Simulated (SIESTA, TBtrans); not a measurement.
# 7 layers of LiF(001) between Fe(100) leads (relaxed at zero bias, lead layers held): electron transport, part 3 of 5

A study of how the conductance of 7 layers of LiF(001) between Fe(100) leads (relaxed at zero bias, lead layers held) changes with the level of theory. The current runs along the third cell vector; the first and last atoms are layers of the leads.

SIESTA 5.4.2 and TBtrans 5.4.2; PBE, numerical atomic orbitals (DZP), PseudoDojo norm-conserving files converted to PSML; other levels are named step by step (the session's first sound run).

So far. Step 2 (Relaxing the channel): The path lists 3 of the run's 4 geometries; the energy of the last one is missing from the table. From the first geometry to the last the energy changes by -0.0702 eV. Step 3 (Bulk run of the lead): SIESTA lists orbital radii in bohr. The longest on the lead's atoms, 6.58 bohr, is 3.48 Å, so two such orbitals overlap up to 6.96 Å; the nearest atoms of layers two apart are 10.11 Å apart.

**4. The junction at zero bias, case PBE, DZP, periodic**

This step: PBE, numerical atomic orbitals (DZP), PseudoDojo norm-conserving files converted to PSML; periodic run of the junction (SIESTA 5.4.2).

System of this step: 7 layers of LiF(001) between Fe(100) leads as built, then relaxed. The cell holds 31 atoms: 17 Fe, 7 F and 7 Li. Its edges and angles: a = 2.830 Å, b = 2.830 Å, c = 39.220 Å, α = 90.0°, β = 90.0°, γ = 90.0°. Regions: left electrode layer, 6 atoms (6 Fe); scattering region, 19 atoms (5 Fe, 7 F and 7 Li); right electrode layer, 6 atoms (6 Fe). The structure's axis is c.

The junction runs as a periodic cell, and its Hamiltonian is saved for the transmission.

The input, DEV.fdf:

```
SystemLabel DEV
NumberOfAtoms 31
NumberOfSpecies 3
%block ChemicalSpeciesLabel
  1 26 Fe
  2 9 F
  3 3 Li
%endblock ChemicalSpeciesLabel
LatticeConstant 1.0 Ang
%block LatticeVectors
  2.830000 0.000000 0.000000
  0.000000 2.830000 0.000000
  0.000000 0.000000 39.220000
%endblock LatticeVectors
AtomicCoordinatesFormat Ang
%block AtomicCoordinatesAndAtomicSpecies
  0.000000 0.000000 0.707500 1
  1.415000 1.415000 2.122500 1
  0.000000 0.000000 3.537500 1
  1.415000 1.415000 4.952500 1
  0.000000 0.000000 6.367500 1
  1.415000 1.415000 7.782500 1
  0.000000 0.000000 9.213155 1
  1.415000 1.415000 10.567434 1
  1.415000 1.415000 12.847966 2
  0.000000 0.000000 12.794562 3
  0.000000 0.000000 14.843634 2
  1.415000 1.415000 14.847068 3
  1.415000 1.415000 16.871993 2
  0.000000 0.000000 16.872695 3
  0.000000 0.000000 18.902492 2
  1.415000 1.415000 18.902520 3
  1.415000 1.415000 20.932994 2
  0.000000 0.000000 20.932285 3
  0.000000 0.000000 22.961378 2
  1.415000 1.415000 22.957922 3
  1.415000 1.415000 24.956984 2
  0.000000 0.000000 25.010460 3
  1.415000 1.415000 27.238204 1
  0.000000 0.000000 28.591517 1
  1.415000 1.415000 30.033718 1
  0.000000 0.000000 31.437500 1
  1.415000 1.415000 32.852500 1
  0.000000 0.000000 34.267500 1
  1.415000 1.415000 35.682500 1
  0.000000 0.000000 37.097500 1
  1.415000 1.415000 38.512500 1
%endblock AtomicCoordinatesAndAtomicSpecies
%block DM.InitSpin
  1 2.50
  2 2.50
  3 2.50
  4 2.50
  5 2.50
  6 2.50
  7 2.50
  8 2.50
  23 2.50
  24 2.50
  25 2.50
  26 2.50
  27 2.50
  28 2.50
  29 2.50
  30 2.50
  31 2.50
%endblock DM.InitSpin
XC.Functional GGA
XC.Authors PBE
PAO.BasisSize DZP
PAO.EnergyShift 0.01 Ry
PAO.SplitNorm 0.15
Mesh.Cutoff 300 Ry
ElectronicTemperature 300 K
Spin polarized
MaxSCFIterations 200
SCF.MustConverge true
SCF.DM.Tolerance 0.0001
SCF.H.Tolerance 0.001 eV
SCF.Mixer.Method Pulay
SCF.Mixer.Weight 0.05
SCF.Mixer.History 10
WriteMullikenPop 1
PAO.Polarization.NonPerturbative true
%block kgrid.MonkhorstPack
  10 0 0 0.0
  0 10 0 0.0
  0 0 2 0.0
%endblock kgrid.MonkhorstPack
%block TS.Elecs
  Left
  Right
%endblock TS.Elecs
%block TS.Elec.Left
  HS ELEC.TSHS
  DM-init bulk
  chemical-potential Left
  semi-inf-direction -A3
  electrode-position 1
  bulk true
  Eta 0.0001 eV
  Out-of-core false
  tbt.Out-of-core false
%endblock TS.Elec.Left
%block TS.Elec.Right
  HS ELEC.TSHS
  DM-init bulk
  chemical-potential Right
  semi-inf-direction +A3
  electrode-position end -1
  bulk true
  Eta 0.0001 eV
  Out-of-core false
  tbt.Out-of-core false
%endblock TS.Elec.Right
%block TS.ChemPots
  Left
  Right
%endblock TS.ChemPots
%block TS.ChemPot.Left
  mu V/2
  contour.eq
    begin
      C-Left
      T-Left
    end
%endblock TS.ChemPot.Left
%block TS.Contour.C-Left
  part circle
  from -110.0 eV + V/2 to -10 kT + V/2
  points 40
  method g-legendre
%endblock TS.Contour.C-Left
%block TS.Contour.T-Left
  part tail
  from prev to inf
  points 10
  method g-fermi
%endblock TS.Contour.T-Left
%block TS.ChemPot.Right
  mu -V/2
  contour.eq
    begin
      C-Right
      T-Right
    end
%endblock TS.ChemPot.Right
%block TS.Contour.C-Right
  part circle
  from -110.0 eV - V/2 to -10 kT - V/2
  points 40
  method g-legendre
%endblock TS.Contour.C-Right
%block TS.Contour.T-Right
  part tail
  from prev to inf
  points 10
  method g-fermi
%endblock TS.Contour.T-Right
TS.Elecs.Neglect.Principal true
TS.Contours.Eq.Pole 2.5 eV
%block TS.Contours.nEq
  neq
%endblock TS.Contours.nEq
%block TS.Contour.nEq.neq
  part line
  from -|V|/2 - 5 kT to |V|/2 + 5 kT
  delta 0.02 eV
  method mid-rule
%endblock TS.Contour.nEq.neq
Diag.ParallelOverK true
SaveElectrostaticPotential true
DM.UseSaveDM true
SolutionMethod diagon
TS.HS.Save true
```

Command:

```bash
> OMP_NUM_THREADS=1 mpirun -n 4 siesta DEV.fdf > periodic.scf0.out
```

Output:

```text
[set-up: chosen lines alone; mixer, timer, moment and ruler lines and repeats of a warning are left out throughout]
                           *  WELCOME TO SIESTA  *
reinit: Reading from file DEV.fdf
reinit: System Label: DEV
Semicore shell(s) with  8 electrons included in the valence for Fe
Semicore shell(s) with  2 electrons included in the valence for Li
# WARNING: This information might be incomplete!
siesta: System type = bulk
initatomlists: Number of atoms, orbitals, and projectors:     31   456   453
redata: Spin configuration                          = collinear
redata: Mesh Cutoff                                 =   300.0000 Ry
redata: Max. number of SCF Iter                     =      200
Total number of electrons:   342.000000
siesta: k-grid: Number of k-points = 116
Attempting to read DM from file... Failed...
InitMesh: MESH = 30 x 30 x 432 = 388800
InitMesh: Mesh cutoff (required, used) =   300.000   310.579 Ry
[...]
iscf     Eharris(eV)        E_KS(eV)     FreeEng(eV)     dDmax    Ef(eV) dHmax(eV)
   scf:    1   -63230.446011   -63802.711164   -63802.765723  0.501561 -2.384005128.864705
   scf:    2    -6678.853336   -45729.206693   -45729.233977  0.987064 -5.348839**********
   scf:    3   -22025.475402   -57159.809531   -57159.867880  1.018833 -3.394700892.917519
   scf:    4   -64272.080982   -63482.355394   -63482.398689  0.738503 -3.858850171.503586
   scf:    5   -63814.763283   -63954.729471   -63954.772063  0.539830 -4.520428 94.897437
   scf:    6   -63994.061122   -64017.346848   -64017.394254  0.124892 -4.525663 31.304804
   scf:    7   -64015.847904   -64024.946148   -64024.994788  0.127721 -4.690535 27.781147
   scf:    8   -64034.958600   -64034.660945   -64034.713695  0.087710 -4.797320  9.041550
   scf:    9   -64048.388044   -64044.635216   -64044.690155  0.087485 -5.358293 18.604614
   scf:   10   -64045.502001   -64048.361060   -64048.406395  0.076389 -5.564074 11.456020
   scf:   11   -64052.332970   -64051.179115   -64051.228625  0.039860 -5.753589  6.565959
   scf:   12   -64044.018019   -64048.394947   -64048.439488  0.034137 -5.658960 15.392307
   scf:   13   -64052.587637   -64051.668662   -64051.717522  0.032059 -5.562544  3.534367
   scf:   14   -64051.756965   -64051.751534   -64051.799157  0.009695 -5.559524  2.804262
   scf:   15   -64051.865794   -64051.841440   -64051.889553  0.005972 -5.528631  0.590677
   scf:   16   -64051.860477   -64051.851744   -64051.899613  0.001806 -5.527070  0.745934
   scf:   17   -64051.993935   -64051.921984   -64051.968612  0.012109 -5.495929  0.618588
   scf:   18   -64051.957926   -64051.939908   -64051.986187  0.003910 -5.490974  0.607776
   scf:   19   -64051.948509   -64051.944269   -64051.990380  0.001330 -5.490054  0.639250
   scf:   20   -64051.952628   -64051.948690   -64051.994642  0.001440 -5.492426  0.705071
   scf:   21   -64051.980308   -64051.964319   -64052.009765  0.004201 -5.493146  0.575051
   scf:   22   -64051.984975   -64051.976771   -64052.021643  0.004930 -5.490001  0.252057
   scf:   23   -64051.982922   -64051.980177   -64052.024609  0.001931 -5.489332  0.091086
   scf:   24   -64051.982755   -64051.981593   -64052.025630  0.001320 -5.487531  0.165491
   scf:   25   -64051.983911   -64051.982744   -64052.026455  0.001251 -5.486280  0.165901
   scf:   26   -64051.983760   -64051.983291   -64052.026904  0.000426 -5.485722  0.081632
   scf:   27   -64051.984531   -64051.983924   -64052.027331  0.000751 -5.485024  0.046230
   scf:   28   -64051.984911   -64051.984420   -64052.027622  0.000757 -5.484309  0.026655
   scf:   29   -64051.984908   -64051.984666   -64052.027736  0.000371 -5.483942  0.035021
   scf:   30   -64051.984991   -64051.984829   -64052.027805  0.000236 -5.483794  0.042177
   scf:   31   -64051.985487   -64051.985153   -64052.027910  0.000513 -5.482633  0.058325
   scf:   32   -64051.985535   -64051.985356   -64052.027950  0.000597 -5.482045  0.021523
   scf:   33   -64051.985299   -64051.985328   -64052.027973  0.000255 -5.482192  0.017342
   scf:   34   -64051.985521   -64051.985424   -64052.027990  0.000159 -5.481932  0.014505
   scf:   35   -64051.985416   -64051.985421   -64052.028004  0.000129 -5.482107  0.015027
   scf:   36   -64051.985694   -64051.985556   -64052.028041  0.000346 -5.481806  0.011581
   scf:   37   -64051.985640   -64051.985598   -64052.028057  0.000153 -5.481864  0.009127
   scf:   38   -64051.985766   -64051.985682   -64052.028081  0.000297 -5.481788  0.008944
   scf:   39   -64051.985822   -64051.985751   -64052.028102  0.000316 -5.481900  0.004474
   scf:   40   -64051.985754   -64051.985753   -64052.028105  0.000079 -5.482027  0.004178
   scf:   41   -64051.985808   -64051.985780   -64052.028110  0.000115 -5.482032  0.003467
   scf:   42   -64051.985835   -64051.985807   -64052.028115  0.000111 -5.482046  0.003808
   scf:   43   -64051.986008   -64051.985906   -64052.028124  0.000349 -5.481896  0.002382
   scf:   44   -64051.985932   -64051.985919   -64052.028125  0.000041 -5.481852  0.002714
   scf:   45   -64051.985964   -64051.985942   -64052.028127  0.000106 -5.481802  0.002566
   scf:   46   -64051.985969   -64051.985955   -64052.028128  0.000083 -5.481763  0.002724
   scf:   47   -64051.985911   -64051.985933   -64052.028128  0.000061 -5.481834  0.001291
   scf:   48   -64051.985963   -64051.985948   -64052.028129  0.000091 -5.481805  0.001413
   scf:   49   -64051.985935   -64051.985941   -64052.028129  0.000017 -5.481825  0.000934
SCF Convergence by DM+H criterion
max |DM_out - DM_in|         :     0.0000172863
max |H_out - H_in|      (eV) :     0.0009340359
SCF cycle converged after 49 iterations
[...]
siesta: E_KS(eV) =           -64051.9859
[...]
Max    0.268647    constrained
[...]
siesta: Final energy (eV):
siesta:  Band Struct. =  -11805.659363
siesta:       Kinetic =   30785.270940
siesta:       Hartree =  151642.641978
siesta:         Edftu =       0.000000
siesta:       Eso     =       0.000000
siesta:    Ext. field =       0.000000
siesta:         Exch. =   -9100.611560
siesta:         Corr. =    -521.911560
siesta:     Bulk bias =       0.000000
siesta:   Exch.-corr. =   -9622.523120
siesta:  Ion-electron = -335997.360865
siesta:       Ion-ion =   99139.985124
siesta:       Ekinion =       0.000000
siesta: D3 dispersion =       0.000000
siesta:         Total =  -64051.985941
siesta:         Fermi =      -5.481825
siesta: Atomic forces (eV/Ang):
siesta:      1    0.000000    0.000000   -0.056024
siesta:      2   -0.000000   -0.000000    0.025328
siesta:      3    0.000000    0.000000   -0.041537
siesta:      4   -0.000000    0.000000   -0.001557
siesta:      5    0.000000    0.000000   -0.188204
siesta:      6   -0.000000   -0.000000   -0.268647
siesta:      7   -0.000000   -0.000000    0.133288
siesta:      8   -0.000000   -0.000000   -0.061485
siesta:      9   -0.000000    0.000000    0.003459
siesta:     10    0.000000    0.000000   -0.006841
siesta:     11   -0.000000    0.000000    0.011389
siesta:     12   -0.000000   -0.000000    0.060081
siesta:     13   -0.000000   -0.000000    0.013139
siesta:     14    0.000000    0.000000   -0.002391
siesta:     15   -0.000000    0.000000   -0.003405
siesta:     16    0.000000   -0.000000    0.000324
siesta:     17    0.000000    0.000000   -0.009326
siesta:     18    0.000000   -0.000000    0.002275
siesta:     19   -0.000000    0.000000   -0.011233
siesta:     20    0.000000    0.000000   -0.058846
siesta:     21   -0.000000   -0.000000   -0.003943
siesta:     22    0.000000   -0.000000    0.003571
siesta:     23    0.000000    0.000000    0.102808
siesta:     24    0.000000    0.000000   -0.114281
siesta:     25   -0.000000   -0.000000    0.083468
siesta:     26    0.000000    0.000000    0.261485
siesta:     27   -0.000000   -0.000000    0.029762
siesta:     28    0.000000    0.000000    0.059120
siesta:     29    0.000000    0.000000    0.005190
siesta:     30   -0.000000    0.000000    0.024780
siesta:     31   -0.000000    0.000000    0.010212
siesta: ----------------------------------------
siesta:    Tot   -0.000000    0.000000    0.001960
[...]
WARNING: BASIS_ENTHALPY and BASIS_HARRIS_ENTHALPY files are deprecated. They will be removed in future releases.
[...]
Mulliken Atomic Populations:
Atom #   charge [q] valence [e]      Sz [e]  Species
     1    -0.000109   16.000109    2.220319  Fe
     2    -0.000601   16.000601    2.227534  Fe
     3    -0.001341   16.001341    2.246052  Fe
     4    -0.000005   16.000005    2.256605  Fe
     5    -0.003966   16.003966    2.295024  Fe
     6     0.022356   15.977644    2.441959  Fe
     7    -0.184960   16.184960    2.365986  Fe
     8     0.339060   15.660940    3.074637  Fe
     9    -0.340321    7.340321    0.024365  F
    10     0.154386    2.845614   -0.047170  Li
    11    -0.396610    7.396610    0.000396  F
    12     0.417443    2.582557    0.005695  Li
    13    -0.398220    7.398220    0.000001  F
    14     0.391903    2.608097    0.001108  Li
    15    -0.397899    7.397899    0.000003  F
    16     0.400210    2.599790   -0.000076  Li
    17    -0.398180    7.398180    0.000001  F
    18     0.391956    2.608044    0.001108  Li
    19    -0.396680    7.396680    0.000400  F
    20     0.417572    2.582428    0.005732  Li
    21    -0.340545    7.340545    0.024530  F
    22     0.154923    2.845077   -0.046740  Li
    23     0.338356   15.661644    3.074185  Fe
    24    -0.183538   16.183538    2.371619  Fe
    25     0.023093   15.976907    2.440926  Fe
    26    -0.007392   16.007392    2.280739  Fe
    27     0.001599   15.998401    2.258155  Fe
    28    -0.001744   16.001744    2.246924  Fe
    29    -0.000155   16.000155    2.227847  Fe
    30    -0.000364   16.000364    2.220830  Fe
    31    -0.000227   16.000227    2.195115  Fe
-------------------------------------------
 Total    -0.000000               40.413811
[...]
Job completed
Job completed
```

The job ended after 16 min (4 MPI ranks of Arm Neoverse V2, shared host; peak memory 1.3 GiB).

Numbers from this step:

```yaml
free_energy: -64052.0281 eV
fermi_energy: -5.482 eV
orbitals: 456
```

Mulliken moment by element, in μB:

```csv
element,atoms,mean,spread (r.m.s.),least,largest
Fe,17,2.38,0.26,2.19,3.08
F,7,0.01,0.01,0.00,0.03
Li,7,-0.01,0.02,-0.05,0.01
```

The atoms farthest from the mean of their element:

```csv
atom,"x, y, z (Å)",Mulliken moment (μB)
Fe8,"1.42, 1.42, 10.57",3.08
Fe23,"1.42, 1.42, 27.24",3.07
Fe31,"1.42, 1.42, 38.51",2.19
Fe1,"0.00, 0.00, 0.71",2.22
Fe30,"0.00, 0.00, 37.10",2.22
Fe2,"1.42, 1.42, 2.12",2.23
Fe29,"1.42, 1.42, 35.68",2.23
Fe3,"0.00, 0.00, 3.54",2.25
```

This run is periodic; the leads' self-energies come in only at the next step.

(Part 3 of 5 ends here.)

[Logs are printed without paths, hosts, clocks, repeated set-up lines and the standing remarks that a program may print on its own settings, such as how far it seeks lower states.]

[Hosts, paths, dates, database ids (printed as entryN), source tags and the programs' standing remarks are cut or masked in the printed files.]

[The hand estimate by Mott's formula is printed only where it lies within 25 % of the full integral.]
